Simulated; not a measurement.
# Photoemission of amorphous Al2O3

How wide do site differences make the core lines of amorphous Al2O3?

Method: DFT, r2SCAN, plane-wave PAW, default files, scalar-relativistic.

## 1. The starting structure

The cell holds 30 atoms: 12 Al and 18 O. Its edges and angles: a = 6.894 Å, b = 6.894 Å, c = 6.894 Å, α = 90.0°, β = 90.0°, γ = 90.0°. How the cell was made: glass; density 3.1 g/cm³; hottest run set to 3500 K; random start, relaxed, three short dynamics runs, relaxed.

## 2. Relaxing the atoms

Random starting positions are first pushed apart, with loose settings.

input.yaml reads:

```yaml
crystal:
  lattice:
    - [6.8943445962, 0.0, 0.0]
    - [0.0, 6.8943445962, 0.0]
    - [0.0, 0.0, 6.8943445962]
  atoms:
    - { symbol: Al, position: [0.8050029237, 0.8079407897, 0.515325561] }
    - { symbol: Al, position: [0.2858013801, 0.0539307024, 0.3833688808] }
    - { symbol: Al, position: [0.9991761151, 0.6523691116, 0.2345102017] }
    - { symbol: Al, position: [0.4349475522, 0.9741861933, 0.8976776081] }
    - { symbol: Al, position: [0.8442310376, 0.3924046643, 0.4930230187] }
    - { symbol: Al, position: [0.2355164573, 0.3197846543, 0.7998795261] }
    - { symbol: Al, position: [0.5070681389, 0.5063850014, 0.2361941284] }
    - { symbol: Al, position: [0.8449268015, 0.3678807389, 0.9510229812] }
    - { symbol: Al, position: [0.2401353283, 0.74142167, 0.6743897149] }
    - { symbol: Al, position: [0.8254251572, 0.0061919018, 0.0578755184] }
    - { symbol: Al, position: [0.5651734176, 0.5474640185, 0.7698555972] }
    - { symbol: Al, position: [0.5662360622, 0.1674604445, 0.604470713] }
    - { symbol: O, position: [0.8323177635, 0.0851431624, 0.5369497785] }
    - { symbol: O, position: [0.0421018605, 0.2051590582, 0.7132253959] }
    - { symbol: O, position: [0.0367271115, 0.7939863096, 0.5325995636] }
    - { symbol: O, position: [0.1256306935, 0.406709222, 0.1737183303] }
    - { symbol: O, position: [0.6706692342, 0.7052186482, 0.1879252814] }
    - { symbol: O, position: [0.4043300326, 0.4206229956, 0.6563539017] }
    - { symbol: O, position: [0.3688532686, 0.44468068, 0.0620465685] }
    - { symbol: O, position: [0.8179818284, 0.4635974754, 0.7390719109] }
    - { symbol: O, position: [0.5590962513, 0.8369800133, 0.5042016767] }
    - { symbol: O, position: [0.5887100065, 0.1802905966, 0.9559333664] }
    - { symbol: O, position: [0.0221467531, 0.5295360641, 0.0169500262] }
    - { symbol: O, position: [0.5827784368, 0.4307379927, 0.4618157539] }
    - { symbol: O, position: [0.8289694395, 0.7355762755, 0.9632586245] }
    - { symbol: O, position: [0.843205976, 0.9845589384, 0.2894355707] }
    - { symbol: O, position: [0.2389564748, 0.339873122, 0.3527106688] }
    - { symbol: O, position: [0.1818718397, 0.9509723177, 0.8798880102] }
    - { symbol: O, position: [0.2299717189, 0.1786380625, 0.0460204549] }
    - { symbol: O, position: [0.6771183529, 0.339568691, 0.2510387717] }
kpoints:
  mp_grid: { grid: [1, 1, 1] }
scf:
  occupations: { method: fermi_dirac, width: 0.1 }
  n_extra_bands: 21
hamiltonian:
  xc: r2scan
  pseudopotentials: { kind: paw }
output:
  forces: true
basis:
  ecutwfc: 320
relax:
  f_tol: 0.2
  max_steps: 25
```

On the command line:

```console
dft run input.yaml --threads 3 --pin off --max-ram 8192MiB --backend cpu --events-out ev --progress --plain --runs-dir out
```

Numbers of over 12 decimals in the logs are rounded to 6 here.

What it wrote:

```text
Warning: basis.ecutwfc = 320 eV is below the records' recommended 500 eV, and the density's cutoff is lower with it unless basis.ecutrho_ratio is high enough to keep the records' density cutoff: compare with a run at a higher cutoff
scf.n_extra_bands = 21 over 72 filled bands (N_el = 144.0): the run solves 93 bands
Engine: dft, x86_64-unknown-linux-gnu
Pseudopotentials: kind: paw
Pseudopotential: Al, paw, valence charge 3, recommended cutoff 500 eV (meta_gga), Al.paw
Pseudopotential: O, paw, valence charge 6, recommended cutoff 500 eV (meta_gga), O.paw
Functional definition: r2SCAN
  parameter k0 = 0.174
  parameter k1 = 0.065
  parameter a1 = 4.9479
  exchange = r2scan_x(k0 = k0, k1 = k1, a1 = a1)
  correlation = r2scan_c
Crystal: 30 atoms, lattice volume = 327.702 Å³
Basis set: ecut = 320 eV, 4337 PW (Γ), exchange–correlation on 180×180×180 points (64 copies of the dense FFT grid, shifted against one another)
Bands: 93, of which v1, the nominal top of the filled ones, is band 72 counted from 1 (71 counted from 0)
Symmetry: 1 space group operations
Space group: P1 (ITA 1), of the structure as read, at distance tolerance 6.9e-5 Å
k-points: 1
Non-local potential: Al, projectors of the file, l = 0: 2, l = 1: 2, l = 2: 1
Non-local potential: O, projectors of the file, l = 0: 2, l = 1: 2, l = 2: 1
PAW form: soft (Blöchl's): semilocal exchange-correlation on the pseudo side does not see the compensation charge
PAW frozen core: Al, regenerated for the run's functional (the file was generated under x = pbe(κ = 0.804, μ = 0.219515), c = pbe(β = 0.066725))
PAW frozen core: O, regenerated for the run's functional (the file was generated under x = pbe(κ = 0.804, μ = 0.219515), c = pbe(β = 0.066725))
PAW one-centre angular grid: Al, 302 points (default); XC on 160 Gauss nodes
PAW one-centre angular grid: O, 302 points (default); XC on 160 Gauss nodes
Initial density: superposition of atomic densities (neutral atoms: chi_scale 0, normalization atom), corrected by the library's trained network
Initial wavefunctions: pseudopotential atomic-orbital guess
Functional: x = r2scan, c = r2scan; τ floored in thin density (d = 2e-4 eV/Å³)
SCF iter   1: F=—  HF=-16689.213031 eV  |F-HF|=—  |Δ(HF+E_count)|=         —  Δρ=2.33e-2  dr2=1.78e0  dr2_τ=1.79e0  ethr=1.77e-3  ⟨swp⟩=6.0  Hψ=395  notcnv=0
preconditioner: auto → Resta (q_TF=auto, 2.379 Å⁻¹)  ε∞=5.0  [insulator: Δε(μ)=0.511 eV  Ē_g=12.306 eV  σ=0.100 eV  W_gap=0.57  n_scr=80 (ndim 8)  ℏωp=24.6 eV  f_vac=0.000  D(μ)=13.78/eV (n_scr^D=122)  ε∞_Penn≈5.0]
SCF iter   2: F=—  HF=-16690.355749 eV  |F-HF|=—  |Δ(HF+E_count)|=    1.14e0  Δρ=3.40e-2  dr2=4.90e0  dr2_τ=3.49e-1  ethr=1.24e-3  ⟨swp⟩=3.0  Hψ=195  notcnv=0  defer=5  recentre
SCF iter   3: F=—  HF=-16690.212043 eV  |F-HF|=—  |Δ(HF+E_count)|=   1.44e-1  Δρ=2.28e-2  dr2=1.94e0  dr2_τ=1.08e-1  ethr=1.24e-3  ⟨swp⟩=2.0  Hψ=143  notcnv=0  defer=5
SCF iter   4: F=—  HF=-16690.097091 eV  |F-HF|=—  |Δ(HF+E_count)|=   1.15e-1  Δρ=7.75e-3  dr2=1.33e-1  dr2_τ=1.90e-2  ethr=1.24e-3  ⟨swp⟩=1.0  Hψ=107  notcnv=0  defer=5
SCF iter   5: F=—  HF=-16690.093996 eV  |F-HF|=—  |Δ(HF+E_count)|=   3.09e-3  Δρ=5.55e-3  dr2=1.14e-1  dr2_τ=1.16e-2  ethr=9.24e-5  ⟨swp⟩=2.0  Hψ=143  notcnv=0  defer=5
SCF iter   6: F=—  HF=-16690.090698 eV  |F-HF|=—  |Δ(HF+E_count)|=   3.30e-3  Δρ=3.21e-3  dr2=3.96e-2  dr2_τ=3.89e-3  ethr=7.93e-5  ⟨swp⟩=1.0  Hψ=88  notcnv=0  defer=5
SCF iter   7: F=—  HF=-16690.089246 eV  |F-HF|=—  |Δ(HF+E_count)|=   1.45e-3  Δρ=1.17e-3  dr2=4.72e-3  dr2_τ=4.71e-4  ethr=2.75e-5  ⟨swp⟩=1.0  Hψ=88  notcnv=0  defer=5
SCF iter   8: F=—  HF=-16690.089381 eV  |F-HF|=—  |Δ(HF+E_count)|=   1.35e-4  Δρ=6.93e-4  dr2=1.65e-3  dr2_τ=1.39e-4  ethr=3.28e-6  ⟨swp⟩=1.0  Hψ=88  notcnv=0  defer=5
SCF iter   9: F=—  HF=-16690.089562 eV  |F-HF|=—  |Δ(HF+E_count)|=   1.81e-4  Δρ=3.92e-4  dr2=4.32e-4  dr2_τ=4.61e-5  ethr=1.15e-6  ⟨swp⟩=1.0  Hψ=88  notcnv=0  defer=5
SCF iter  10: F=—  HF=-16690.089655 eV  |F-HF|=—  |Δ(HF+E_count)|=   9.31e-5  Δρ=2.75e-4  dr2=2.64e-4  dr2_τ=2.92e-5  ethr=3.00e-7  ⟨swp⟩=2.0  Hψ=137  notcnv=0  defer=5
SCF iter  11: F=-16690.089656 eV  HF=-16690.089663 eV  |F-HF|=7.48e-6  |Δ(HF+E_count)|=   8.15e-6  Δρ=1.00e-4  dr2=3.12e-5  dr2_τ=2.19e-6  ethr=6.94e-8  ⟨swp⟩=3.0  Hψ=303  notcnv=0
SCF 1 converged in 11 iterations: F = -16690.089656 eV  dr2 = 3.12e-5
  greatest PAW one-centre occupation: 0.908 electrons in one spin orbital (limit 2), on the O atom at site 15 (counted from 0), in its partial waves of l = 0
relax step   1: F+E_penalty+E_count = -16690.08965580 eV  Δ(F+E_penalty+E_count) = +0.000e0 eV  max|allowed force component| = 7.556e0 eV/Å  Δτ_max = 0.0000 Å  (11 SCF iters, dr2 threshold 1.00e-4 eV, accepted)
Initial density: handed on by an earlier stage of this run
Initial wavefunctions: those handed on with the density
SCF iter   1: F=—  HF=-16703.206662 eV  |F-HF|=—  |Δ(HF+E_count)|=         —  Δρ=5.83e-2  dr2=1.34e1  dr2_τ=1.10e1  ethr=3.10e-3  ⟨swp⟩=4.0  Hψ=254  notcnv=0
preconditioner: auto → Resta (q_TF=auto, 2.379 Å⁻¹)  ε∞=5.0  [insulator: Δε(μ)=0.438 eV  Ē_g=12.316 eV  σ=0.100 eV  W_gap=0.79  n_scr=80 (ndim 8)  ℏωp=24.6 eV  f_vac=0.001  D(μ)=4.71/eV (n_scr^D=26)  ε∞_Penn≈5.0]
SCF iter   2: F=—  HF=-16703.508072 eV  |F-HF|=—  |Δ(HF+E_count)|=   3.01e-1  Δρ=6.31e-2  dr2=1.46e1  dr2_τ=1.65e0  ethr=3.10e-3  ⟨swp⟩=3.0  Hψ=186  notcnv=0  defer=11
SCF iter   3: F=—  HF=-16702.378253 eV  |F-HF|=—  |Δ(HF+E_count)|=    1.13e0  Δρ=3.26e-2  dr2=3.93e0  dr2_τ=3.28e-1  ethr=3.10e-3  ⟨swp⟩=2.0  Hψ=151  notcnv=0  defer=11
SCF iter   4: F=—  HF=-16702.172356 eV  |F-HF|=—  |Δ(HF+E_count)|=   2.06e-1  Δρ=1.47e-2  dr2=6.41e-1  dr2_τ=6.56e-2  ethr=2.73e-3  ⟨swp⟩=2.0  Hψ=111  notcnv=0  defer=7
SCF iter   5: F=—  HF=-16702.162921 eV  |F-HF|=—  |Δ(HF+E_count)|=   9.43e-3  Δρ=1.08e-2  dr2=4.44e-1  dr2_τ=4.37e-2  ethr=4.45e-4  ⟨swp⟩=2.0  Hψ=93  notcnv=0  defer=7
SCF iter   6: F=—  HF=-16702.152224 eV  |F-HF|=—  |Δ(HF+E_count)|=   1.07e-2  Δρ=7.78e-3  dr2=2.56e-1  dr2_τ=2.27e-2  ethr=3.09e-4  ⟨swp⟩=1.0  Hψ=86  notcnv=0  defer=7
SCF iter   7: F=—  HF=-16702.140943 eV  |F-HF|=—  |Δ(HF+E_count)|=   1.13e-2  Δρ=2.29e-3  dr2=1.59e-2  dr2_τ=1.44e-3  ethr=1.78e-4  ⟨swp⟩=1.0  Hψ=86  notcnv=0  defer=7
SCF iter   8: F=—  HF=-16702.141260 eV  |F-HF|=—  |Δ(HF+E_count)|=   3.17e-4  Δρ=1.19e-3  dr2=4.21e-3  dr2_τ=3.13e-4  ethr=1.10e-5  ⟨swp⟩=1.0  Hψ=93  notcnv=0  defer=7
SCF iter   9: F=—  HF=-16702.141907 eV  |F-HF|=—  |Δ(HF+E_count)|=   6.47e-4  Δρ=9.12e-4  dr2=3.03e-3  dr2_τ=2.50e-4  ethr=2.92e-6  ⟨swp⟩=3.0  Hψ=150  notcnv=0  defer=7
[...]
relax step  23: F+E_penalty+E_count = -16752.02059296 eV  Δ(F+E_penalty+E_count) = +2.768e-4 eV  max|allowed force component| = 5.076e-1 eV/Å  Δτ_max = 0.1213 Å  (9 SCF iters, rejected (line search))
SCF iter   1: F=—  HF=-16752.030659 eV  |F-HF|=—  |Δ(HF+E_count)|=         —  Δρ=1.35e-2  dr2=2.03e-1  dr2_τ=9.45e-1  ethr=1.15e-3  ⟨swp⟩=4.0  Hψ=218  notcnv=0  defer=12
preconditioner: auto → Resta (q_TF=auto, 2.379 Å⁻¹)  ε∞=3.5  [insulator: Δε(μ)=3.302 eV  Ē_g=15.584 eV  σ=0.100 eV  W_gap=1.00  n_scr=80 (ndim 8)  ℏωp=24.6 eV  f_vac=0.024  D(μ)=0.00/eV (n_scr^D=0)  ε∞_Penn≈3.5]
SCF iter   2: F=—  HF=-16752.041838 eV  |F-HF|=—  |Δ(HF+E_count)|=   1.12e-2  Δρ=6.75e-3  dr2=5.22e-2  dr2_τ=8.84e-3  ethr=1.41e-4  ⟨swp⟩=2.0  Hψ=188  notcnv=0  defer=12
SCF iter   3: F=—  HF=-16752.047260 eV  |F-HF|=—  |Δ(HF+E_count)|=   5.42e-3  Δρ=2.95e-3  dr2=1.16e-2  dr2_τ=1.73e-3  ethr=3.63e-5  ⟨swp⟩=2.0  Hψ=155  notcnv=0  defer=12
SCF iter   4: F=—  HF=-16752.048894 eV  |F-HF|=—  |Δ(HF+E_count)|=   1.63e-3  Δρ=4.67e-4  dr2=4.61e-4  dr2_τ=3.73e-5  ethr=8.04e-6  ⟨swp⟩=2.0  Hψ=153  notcnv=0  defer=12
SCF iter   5: F=—  HF=-16752.049038 eV  |F-HF|=—  |Δ(HF+E_count)|=   1.44e-4  Δρ=2.12e-4  dr2=1.13e-4  dr2_τ=1.76e-5  ethr=3.20e-7  ⟨swp⟩=2.0  Hψ=153  notcnv=0  defer=12
SCF iter   6: F=—  HF=-16752.049020 eV  |F-HF|=—  |Δ(HF+E_count)|=   1.79e-5  Δρ=5.50e-5  dr2=8.08e-6  dr2_τ=1.22e-6  ethr=7.82e-8  ⟨swp⟩=2.0  Hψ=142  notcnv=0  defer=12
SCF iter   7: F=—  HF=-16752.049021 eV  |F-HF|=—  |Δ(HF+E_count)|=   2.50e-7  Δρ=1.81e-5  dr2=9.14e-7  dr2_τ=7.69e-8  ethr=5.61e-9  ⟨swp⟩=2.0  Hψ=137  notcnv=0  defer=12
SCF iter   8: F=—  HF=-16752.049021 eV  |F-HF|=—  |Δ(HF+E_count)|=   4.67e-7  Δρ=9.08e-6  dr2=2.06e-7  dr2_τ=3.16e-8  ethr=6.35e-10  ⟨swp⟩=2.0  Hψ=153  notcnv=0  defer=12
SCF iter   9: F=-16752.049021 eV  HF=-16752.049021 eV  |F-HF|=4.74e-9  |Δ(HF+E_count)|=   2.98e-8  Δρ=2.04e-6  dr2=1.02e-8  dr2_τ=9.20e-10  ethr=6.94e-11  ⟨swp⟩=4.0  Hψ=287  notcnv=0
SCF 24 converged in 9 iterations: F = -16752.049021 eV  dr2 = 1.02e-8
relax step  24: F+E_penalty+E_count = -16752.04902109 eV  Δ(F+E_penalty+E_count) = -2.815e-2 eV  max|allowed force component| = 1.226e-1 eV/Å  Δτ_max = 0.0606 Å  (9 SCF iters, accepted)
iter 1 solved again at ethr=7.06e-12 eV; its pass at ethr=3.10e-3 eV (dr2=1.02e-8 eV) is discarded
SCF iter   1: F=—  HF=-16752.049021 eV  |F-HF|=—  |Δ(HF+E_count)|=         —  Δρ=2.04e-6  dr2=1.02e-8  dr2_τ=9.18e-10  ethr=7.06e-12  ⟨swp⟩=1.0  Hψ=285  notcnv=0  defer=12
preconditioner: auto → Resta (q_TF=auto, 2.379 Å⁻¹)  ε∞=3.5  [insulator: Δε(μ)=3.326 eV  Ē_g=15.579 eV  σ=0.100 eV  W_gap=1.00  n_scr=80 (ndim 8)  ℏωp=24.6 eV  f_vac=0.025  D(μ)=0.00/eV (n_scr^D=0)  ε∞_Penn≈3.5]
SCF iter   2: F=-16752.049021 eV  HF=-16752.049021 eV  |F-HF|=2.50e-9  |Δ(HF+E_count)|=   3.59e-9  Δρ=1.12e-6  dr2=3.82e-9  dr2_τ=2.21e-10  ethr=7.06e-12  ⟨swp⟩=3.0  Hψ=177  notcnv=0
SCF 25 converged in 2 iterations: F = -16752.049021 eV  dr2 = 3.82e-9
SCF converged after 2 iterations
Free energy (F): -16752.049021 eV
Harris-Foulkes:  -16752.049021 eV  (|F-HF|=2.50e-9)
Internal energy: -16752.049021 eV  (E = F + TS)
E sigma→0 (E₀):  -16752.049021 eV
Entropy (-TS):   -0.000000 eV (-0.000 meV/atom)
Fermi energy:    7.830025 eV
--- Per-component energies (eV) ---
  E_band       = -334.671249
  E_kinetic    = 3585.031327
  E_local      = -7903.964361  (includes V_loc(G=0)·N_el)
  E_nonlocal   = 940.186201
  E_hartree    = 2973.792424
  E_xc         = -1799.512142
  E_vxc        = -2334.163016  (∫ρ·V_xc dr)
  E_paw        = -8563.811993  (= ΣΔE_a)
  E_vpaw       = -714.512914  (= ΣTr[D̂ρ^β])
  E_aug_tail   = 0.118449  (compensation charges beyond the density's cutoff)
  E_vtau       = 145.048143  (kinetic-family band-sum trace: ∫τ·v_τ [+ j·A + Jᵃ·Aᵃ] dr)
  E_ewald      = -5982.592693
  E_core_change = -1.296233  (= ΣΔE_core)
  E_smearing   = -0.000000  (= −TS)
  E_closure    = 0.000000  (closes the sum)
  Σ components = -16752.049021   (vs F -16752.049021, Δ=0.00e0)
--- Forces (eV/Å), atoms counted from 1 ---
  atom   1  Al     0.00738727    -0.06895600     0.01031956
  atom   2  Al    -0.03336078     0.01797569    -0.10825599
  atom   3  Al    -0.00961829    -0.01276216    -0.03772936
  atom   4  Al    -0.03805821     0.02732999     0.01316174
  atom   5  Al    -0.10291468    -0.01149447     0.02536995
  atom   6  Al    -0.04003390    -0.04578783    -0.05617931
  atom   7  Al    -0.03355051    -0.01735782    -0.01134506
  atom   8  Al    -0.02510347    -0.02544896     0.03192440
  atom   9  Al    -0.02896330     0.02500319     0.06018508
  atom  10  Al     0.05978775    -0.02997477     0.09932647
  atom  11  Al    -0.01086822     0.00545262    -0.00433525
  atom  12  Al     0.00211640     0.00243134     0.00646994
  atom  13  O      0.04299649     0.03129957    -0.03987800
  atom  14  O     -0.04066627     0.05909761    -0.00693465
  atom  15  O     -0.01403067     0.02911201    -0.07118044
  atom  16  O      0.11837175     0.03575432    -0.06649951
  atom  17  O      0.04964901     0.00125715     0.03679068
  atom  18  O      0.02619237     0.04024005     0.08087240
  atom  19  O     -0.05250128     0.02658853     0.03927418
  atom  20  O      0.03397486     0.03036820    -0.00728766
  atom  21  O      0.00918980     0.00004431    -0.07913174
  atom  22  O      0.00715131    -0.12263920    -0.01500798
  atom  23  O      0.00501404    -0.00605600     0.00858289
  atom  24  O      0.02608133    -0.04041729     0.00031251
  atom  25  O     -0.00675668    -0.00770875     0.00297859
  atom  26  O     -0.01711203    -0.02760399     0.02857907
  atom  27  O     -0.08554444     0.01633131    -0.01442417
  atom  28  O      0.05641380     0.05263641     0.02822211
  atom  29  O      0.03223115     0.00398431     0.05426762
  atom  30  O      0.06247226     0.01137016    -0.00848606
  max |Σ_I F_I| component: 6.95e-5 eV/Å
--- Relaxed structure (24 steps of the walk, 23 accepted, 0 SCFs on fresh bases) ---
  F+E_penalty+E_count = -16752.04902109 eV   max|allowed force component| = 1.226e-1 eV/Å
  atoms:
    - { symbol: Al, position: [0.772411, 0.735696, 0.531354] }
    - { symbol: Al, position: [0.188798, 0.124514, 0.290458] }
    - { symbol: Al, position: [1.015923, 0.720352, 0.239316] }
    - { symbol: Al, position: [0.430970, 1.051939, 0.905908] }
    - { symbol: Al, position: [0.805802, 0.210542, 0.570357] }
    - { symbol: Al, position: [0.281710, 0.444301, 0.994510] }
    - { symbol: Al, position: [0.634039, 0.449440, 0.238164] }
    - { symbol: Al, position: [0.882082, 0.438503, 0.902048] }
    - { symbol: Al, position: [0.270691, 0.695432, 0.619353] }
    - { symbol: Al, position: [0.838604, 0.068240, -0.00315256] }
    - { symbol: Al, position: [0.527839, 0.694867, 0.873291] }
    - { symbol: Al, position: [0.505255, 0.039225, 0.484527] }
    - { symbol: O, position: [0.772186, -0.018748, 0.475643] }
    - { symbol: O, position: [-0.054477, 0.214194, 0.791156] }
    - { symbol: O, position: [0.055975, 0.728504, 0.497096] }
    - { symbol: O, position: [-0.00576772, 0.285641, 0.390322] }
    - { symbol: O, position: [0.783808, 0.638716, 0.293359] }
    - { symbol: O, position: [0.351738, 0.502402, 0.762548] }
    - { symbol: O, position: [0.466061, 0.576555, 0.101415] }
    - { symbol: O, position: [0.757387, 0.606597, 0.762682] }
    - { symbol: O, position: [0.503485, 0.766428, 0.539758] }
    - { symbol: O, position: [0.558566, 0.148423, 0.718808] }
    - { symbol: O, position: [0.059308, 0.554829, 0.041886] }
    - { symbol: O, position: [0.603777, 0.299066, 0.425076] }
    - { symbol: O, position: [0.638700, 0.910932, 0.988743] }
    - { symbol: O, position: [1.020149, 0.961629, 0.147583] }
    - { symbol: O, position: [0.199580, 0.368855, 0.404412] }
    - { symbol: O, position: [0.302589, 0.848874, 0.833383] }
    - { symbol: O, position: [0.295795, 0.202719, 0.057283] }
    - { symbol: O, position: [0.742095, 0.300600, 0.063448] }
```

Run time: 1.7 min. Hardware: 3 threads of Intel Xeon at 2.80GHz (Skylake/Cascade Lake), shared host; peak memory 0.72 GiB; 4.5 min of CPU time.

Step by step (22 of 24):

```csv
step,energy less that of the first step (eV),largest force component (eV/Å)
1,0.0000,7.5565
2,-12.0525,5.6933
3,-23.5546,5.1610
4,-32.8201,3.8477
5,-40.1892,3.3833
6,-45.4039,2.5391
8,-51.6588,1.5588
9,-54.3067,1.2130
10,-56.3625,0.9778
11,-57.6306,0.9863
12,-58.7296,0.9240
13,-59.8430,0.7944
14,-60.7397,0.8460
15,-61.3647,0.7562
16,-61.5060,1.0804
17,-61.7255,0.5890
19,-61.8361,0.2623
20,-61.8489,0.4190
21,-61.8811,0.2454
22,-61.9312,0.3004
23,-61.9309,0.5076
24,-61.9594,0.1226
```

Relaxation step 23 was tried and not accepted.

The atoms that moved most (Å):

```csv
atom,dx,dy,dz,length
O16,-0.906,-0.835,1.493,1.936
O25,-1.312,1.209,0.176,1.793
O22,-0.208,-0.220,-1.635,1.663
Al6,0.318,0.858,1.342,1.624
O26,1.220,-0.158,-0.978,1.571
O30,0.448,-0.269,-1.293,1.395
Al5,-0.265,-1.254,0.533,1.388
Al12,-0.420,-0.884,-0.827,1.281
```

Numbers from this step:

```yaml
free_energy: -16752.0490 eV
fermi_energy: 7.830 eV
gap_by_band_count: 3.326 eV
symmetry_operations: 1
```

The relaxation ends 2065 meV an atom lower, with a largest force component of 0.12 eV/Å.

(Part 1 of 6 ends here.)

[Logs are printed without paths, hosts, clocks, repeated set-up lines and the standing remarks that a program may print on its own settings, such as how far it seeks lower states.]

[Hosts, paths, dates, database ids (printed as entryN), source tags and the programs' standing remarks are cut or masked in the printed files.]

[Maps of the electrostatic potential energy from the program leave out the sawtooth potential of an applied field or a dipole correction, so their vacuum need not be flat; work functions include it.]
